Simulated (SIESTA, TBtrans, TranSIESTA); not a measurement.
# Green-function transport: 3 layers of graphene between Ni(111) leads, 2.1 Å off each face, part 4 of 4

How much does the conductance of 3 layers of graphene between Ni(111) leads, 2.1 Å off each face change when one lead's moments are turned? The current runs along the third cell vector; the first and last atoms are layers of the leads.

SIESTA 5.4.2, TranSIESTA 5.4.2 and TBtrans 5.4.2; LDA, numerical atomic orbitals (SZP), PseudoDojo norm-conserving files converted to PSML; Green functions with half-infinite leads (the session's first sound run).

So far, conductance (G₀): step 4 (T(E) at 0 V, case parallel) 0.0121.

## (6) The junction at zero bias, case antiparallel

This step: LDA, numerical atomic orbitals (SZP), PseudoDojo norm-conserving files converted to PSML; open system by non-equilibrium Green functions (TranSIESTA 5.4.2).

System of this step: 3 layers of graphene between Ni(111) leads, 2.1 Å off each face, antiparallel. The cell holds 25 atoms: 19 Ni and 6 C. Cell: a = 2.489 Å, b = 2.489 Å, c = 47.441 Å, α = 90.0°, β = 90.0°, γ = 60.0°. Regions: left electrode layer, 6 atoms (6 Ni); scattering region, 13 atoms (7 Ni and 6 C); right electrode layer, 6 atoms (6 Ni). The structure's axis is c.

Changed here: antiparallel.

File DEV.fdf:

```
SystemLabel DEV
NumberOfAtoms 25
NumberOfSpecies 2
%block ChemicalSpeciesLabel
  1 28 Ni
  2 6 C
%endblock ChemicalSpeciesLabel
LatticeConstant 1.0 Ang
%block LatticeVectors
  2.489016 0.000000 0.000000
  1.244508 2.155551 0.000000
  0.000000 0.000000 47.440913
%endblock LatticeVectors
AtomicCoordinatesFormat Ang
%block AtomicCoordinatesAndAtomicSpecies
  0.000000 0.000000 1.016136 1
  1.244508 0.718517 3.048409 1
  2.489016 1.437034 5.080682 1
  0.000000 0.000000 7.112955 1
  1.244508 0.718517 9.145228 1
  2.489016 1.437034 11.177501 1
  0.000000 0.000000 13.209774 1
  1.244508 0.718517 15.242047 1
  2.489016 1.437034 17.274320 1
  2.489016 1.437034 19.374320 2
  0.000000 0.000000 19.374320 2
  1.244508 0.718517 22.704320 2
  2.489016 1.437034 22.704320 2
  2.489016 1.437034 26.034320 2
  0.000000 0.000000 26.034320 2
  2.489016 1.437034 28.134320 1
  0.000000 0.000000 30.166593 1
  1.244508 0.718517 32.198866 1
  2.489016 1.437034 34.231139 1
  0.000000 0.000000 36.263412 1
  1.244508 0.718517 38.295685 1
  2.489016 1.437034 40.327958 1
  0.000000 0.000000 42.360231 1
  1.244508 0.718517 44.392504 1
  2.489016 1.437034 46.424777 1
%endblock AtomicCoordinatesAndAtomicSpecies
%block DM.InitSpin
  1 0.70
  2 0.70
  3 0.70
  4 0.70
  5 0.70
  6 0.70
  7 0.70
  8 0.70
  9 0.70
  16 -0.70
  17 -0.70
  18 -0.70
  19 -0.70
  20 -0.70
  21 -0.70
  22 -0.70
  23 -0.70
  24 -0.70
  25 -0.70
%endblock DM.InitSpin
XC.Functional LDA
XC.Authors PW92
PAO.BasisSize SZP
PAO.EnergyShift 0.01 Ry
PAO.SplitNorm 0.15
Mesh.Cutoff 300 Ry
ElectronicTemperature 300 K
Spin polarized
MaxSCFIterations 200
SCF.MustConverge true
SCF.DM.Tolerance 0.002
SCF.H.Tolerance 0.03 eV
TS.SCF.DM.Tolerance 0.0001
TS.SCF.H.Tolerance 2.205e-04 Ry
SCF.Mixer.Method Pulay
SCF.Mixer.Weight 0.05
SCF.Mixer.History 10
WriteMullikenPop 1
%block kgrid.MonkhorstPack
  10 0 0 0.0
  0 10 0 0.0
  0 0 2 0.0
%endblock kgrid.MonkhorstPack
%block TS.Elecs
  Left
  Right
%endblock TS.Elecs
%block TS.Elec.Left
  HS ELEC.TSHS
  DM-init bulk
  chemical-potential Left
  semi-inf-direction -A3
  electrode-position 1
  bulk true
  Eta 0.0001 eV
  Out-of-core true
  tbt.Out-of-core false
%endblock TS.Elec.Left
%block TS.Elec.Right
  HS ELECR.TSHS
  DM-init bulk
  chemical-potential Right
  semi-inf-direction +A3
  electrode-position end -1
  bulk true
  Eta 0.0001 eV
  Out-of-core true
  tbt.Out-of-core false
%endblock TS.Elec.Right
%block TS.ChemPots
  Left
  Right
%endblock TS.ChemPots
%block TS.ChemPot.Left
  mu V/2
  contour.eq
    begin
      C-Left
      T-Left
    end
%endblock TS.ChemPot.Left
%block TS.Contour.C-Left
  part circle
  from -130.0 eV + V/2 to -10 kT + V/2
  points 40
  method g-legendre
%endblock TS.Contour.C-Left
%block TS.Contour.T-Left
  part tail
  from prev to inf
  points 10
  method g-fermi
%endblock TS.Contour.T-Left
%block TS.ChemPot.Right
  mu -V/2
  contour.eq
    begin
      C-Right
      T-Right
    end
%endblock TS.ChemPot.Right
%block TS.Contour.C-Right
  part circle
  from -130.0 eV - V/2 to -10 kT - V/2
  points 40
  method g-legendre
%endblock TS.Contour.C-Right
%block TS.Contour.T-Right
  part tail
  from prev to inf
  points 10
  method g-fermi
%endblock TS.Contour.T-Right
TS.Elecs.Neglect.Principal true
TS.Contours.Eq.Pole 2.5 eV
%block TS.Contours.nEq
  neq
%endblock TS.Contours.nEq
%block TS.Contour.nEq.neq
  part line
  from -|V|/2 - 5 kT to |V|/2 + 5 kT
  delta 0.02 eV
  method mid-rule
%endblock TS.Contour.nEq.neq
Diag.ParallelOverK true
SaveElectrostaticPotential true
DM.UseSaveDM true
SolutionMethod transiesta
TS.Voltage 0 eV
TS.SCF.dQ.Converge false
TS.Contours.nEq.Eta 0.005 eV
```

Run with:

```bash
$ OMP_NUM_THREADS=1 mpirun -n 4 siesta DEV.fdf > antiparallel.scf0.out
```

The program printed:

```text
[...]
initatomlists: Number of atoms, orbitals, and projectors:     25   301   390
siesta: k-grid: Number of k-points = 116
ts: Voltage                                         =    0.0000 Volts
Attempting to read DM, EDM from TSDE file... Failed...
Attempting to read DM from file... Failed...
InitMesh: MESH = 24 x 24 x 500 = 288000
[...]
iscf     Eharris(eV)        E_KS(eV)     FreeEng(eV)     dDmax    Ef(eV) dHmax(eV)
[...]
ts-scf:   23  -104750.573616  -104750.571663  -104750.571663  0.000043 -4.003315  0.022010
[...]
ts-scf:   25  -104750.570191  -104750.570617  -104750.570617  0.000011 -4.003315  0.005592
ts-q:   149.797   107.795     0.203   107.795     0.204 -0.199E-02 -0.682E+00
ts-scf:   26  -104750.571100  -104750.570850  -104750.570850  0.000008 -4.003315  0.001462
[...]
SCF Convergence by DM+H criterion
max |DM_out - DM_in|         :     0.0000081298
max |H_out - H_in|      (eV) :     0.0014615378
     Q(TS) - Q(dev)          :    -0.0019943849
SCF cycle converged after 26 iterations
Total charge                  [Q]  :    182.65781    183.34019    365.99801
Excess charge                [dQ]  : -1.99438E-03
siesta:         Total =  -87627.164076
siesta:         Fermi =      -4.003315
Job completed
```

The job ended after 14 min (4 MPI ranks of Arm Neoverse V1, shared host; peak memory 0.93 GiB).

Numbers from this step:

```
orbitals                         : 301
excess charge of the open region : -0.00199 e
```

Mulliken moment by element, in μB:

| element | atoms | mean | spread (r.m.s.) | least | largest |
| --- | --- | --- | --- | --- | --- |
| Ni | 19 | -0.036 | 0.686 | -0.709 | 0.706 |
| C | 6 | 0.001 | 0.022 | -0.026 | 0.031 |

The atoms farthest from the mean of their element:

| atom | x, y, z (Å) | Mulliken moment (μB) |
| --- | --- | --- |
| Ni1 | 0.00, 0.00, 1.02 | 0.706 |
| Ni2 | 1.24, 0.72, 3.05 | 0.706 |
| Ni3 | 2.49, 1.44, 5.08 | 0.706 |
| Ni4 | 0.00, 0.00, 7.11 | 0.706 |
| Ni5 | 1.24, 0.72, 9.15 | 0.706 |
| Ni6 | 2.49, 1.44, 11.18 | 0.705 |
| Ni7 | 0.00, 0.00, 13.21 | 0.691 |
| Ni8 | 1.24, 0.72, 15.24 | 0.684 |

The open region is not held to a fixed charge; it ends 0.0020 electron under neutrality, which is small.

## (7) T(E) at 0 V, case antiparallel

This step: LDA, numerical atomic orbitals (SZP), PseudoDojo norm-conserving files converted to PSML; open system by non-equilibrium Green functions (TBtrans 5.4.2).

File TBT.fdf:

```
TS.Voltage 0 eV
%block TBT.k
  20 0 0 0.0
  0 20 0 0.0
  0 0 1 0.0
%endblock TBT.k
%block TBT.Contour.line
  from -1.02 eV to 1.02 eV
  delta 0.04 eV
  method mid-rule
%endblock TBT.Contour.line
TBT.T.Bulk true
TBT.DOS.Gf true
TBT.T.Eig 0
TBT.Elecs.Eta 0.0001 eV
%include DEV.fdf
```

Run with:

```bash
$ OMP_NUM_THREADS=1 mpirun -n 4 tbtrans TBT.fdf > antiparallel.tbt0.out
```

The program printed:

```text
[set-up: chosen lines alone; mixer, timer, moment and ruler lines and repeats of a warning are left out throughout]
                           *  WELCOME TO TBtrans  *
reinit: Reading from file TBT.fdf
reinit: System Label: DEV
tbt: Number of transport k-points = 202
tbt: Electronic temperature (reference)             =  300.0000 K
tbt: No applied bias
tbt:           >> Electrodes <<
tbt: >> Left
tbt:   Chemical shift                               =    0.000000 eV
tbt:   Electronic temperature                       =  300.000000 K
[...]
Left principal cell is perfect!
 Right principal cell is perfect!
Region (13): [A]-device
  [ 7 -- 19 ]
  [ 1 -- 6 ]
  [ 7 -- 9 ]
  [ 20 -- 25 ]
  [ 17 -- 19 ]
Region (5): [TRI] device region
tbt: [memory] sum of electrode and sparse: 5.787 MB
tbt: Estimated file size of DEV.TBT_UP.nc: 11.958 MB
[...]
Currents (ensure entire Fermi function window):
Left -> Right, V [V] / I [A]:  0.00000     V /  0.00000     A
Left -> Right, V [V] / P [W]:  0.00000     V /  0.00000     W
[...]
tbt: Estimated file size of DEV.TBT_DN.nc: 11.958 MB
[...]
Currents (ensure entire Fermi function window):
Left -> Right, V [V] / I [A]:  0.00000     V /  0.00000     A
Left -> Right, V [V] / P [W]:  0.00000     V /  0.00000     W
```

Wall time 4.4 min (4 MPI ranks); peak memory 0.27 GiB.

This step gave:

| Quantity | Value |
| --- | --- |
| transmission of spin up | 6.43e-4 |
| transmission of spin down | 4.88e-4 |
| conductance | 5.35e-4 G₀ |
| conductance per area | 7.72e11 S/m² |

Each spin. Transmission against energy, zero at the Fermi level:

```csv
energy (eV),up,down
-1.000,2.5e-4,1.6e-4
-0.920,0.00120,2.2e-4
-0.800,3.8e-4,3.2e-4
-0.720,5.4e-4,4.1e-4
-0.600,7.0e-4,5.0e-4
-0.520,6.8e-4,0.00116
-0.440,6.0e-4,5.0e-4
-0.320,3.1e-4,3.1e-4
-0.240,3.8e-4,4.1e-4
-0.160,5.1e-4,3.8e-4
-0.040,4.9e-4,4.6e-4
0.000,6.4e-4,4.9e-4
0.040,5.7e-4,5.3e-4
0.160,9.4e-4,7.1e-4
0.240,4.7e-4,0.00144
0.320,3.7e-4,0.00167
0.440,3.9e-4,4.3e-4
0.520,4.6e-4,3.7e-4
0.600,5.8e-4,4.0e-4
0.720,4.7e-4,8.1e-4
0.800,0.00201,0.00121
0.920,0.0127,0.00853
0.960,0.0214,0.0217
1.000,0.0163,0.0145
```

The conductance is 5.3e-4 G0, 0.044 times that of the case parallel. Per area that is a resistance of 1.30 Ω µm².

## (8) Magnetoresistance

This step: magnetoresistance from the two alignments (SIESTA post-processed).

The two alignments give the magnetoresistance, (G parallel − G antiparallel) / G antiparallel.

Numbers from this step:

```
conductance, parallel     : 0.01207 G₀
conductance, antiparallel : 5.35e-4 G₀
magnetoresistance         : 2157 %
```

## (9) Outcome

| Property | Result |
| --- | --- |
| conductance, parallel | 0.0121 G₀ |
| conductance, antiparallel | 5.3e-4 G₀ |
| magnetoresistance | 2157 % |

Turning one lead's moments takes the conductance from 0.0121 to 5.3e-4 G0, a magnetoresistance of (0.01207 − 5.35e-4) / 5.35e-4 = 2157 %. In the case parallel the junction passes 0.98 % of what the lead's channels allow. Its spin polarisation (up − down)/(up + down) at the Fermi level is -97 %, and it runs from -98 to -95 % within 0.08 eV. The geometry stands as built, unrelaxed; at zero bias the first case bears forces up to 0.79 eV/Å on atoms away from the electrode layers. In the case parallel T(E), summed over spins, doesn't run one way near the Fermi level; it lies from 0.016 to 0.036 within 0.08 eV. The transverse mesh and the energy step were not refined, so the conductance is not shown to be converged. TranSIESTA warns that the electrodes have fewer than the 20 k-points along the current that it recommends. The spacings between layers are typed values. Moments are collinear throughout. Of the session's 8 records, 1 is not shown: repeated electrode runs and relaxations, cycles of the same form as earlier ones, some side tests of settings, or summaries that rest on unsound runs.

[Logs are printed without paths, hosts, clocks, repeated set-up lines and the standing remarks that a program may print on its own settings, such as how far it seeks lower states.]

[Hosts, paths, dates, database ids (printed as entryN), source tags and the programs' standing remarks are cut or masked in the printed files.]

[The hand estimate by Mott's formula is printed only where it lies within 25 % of the full integral.]
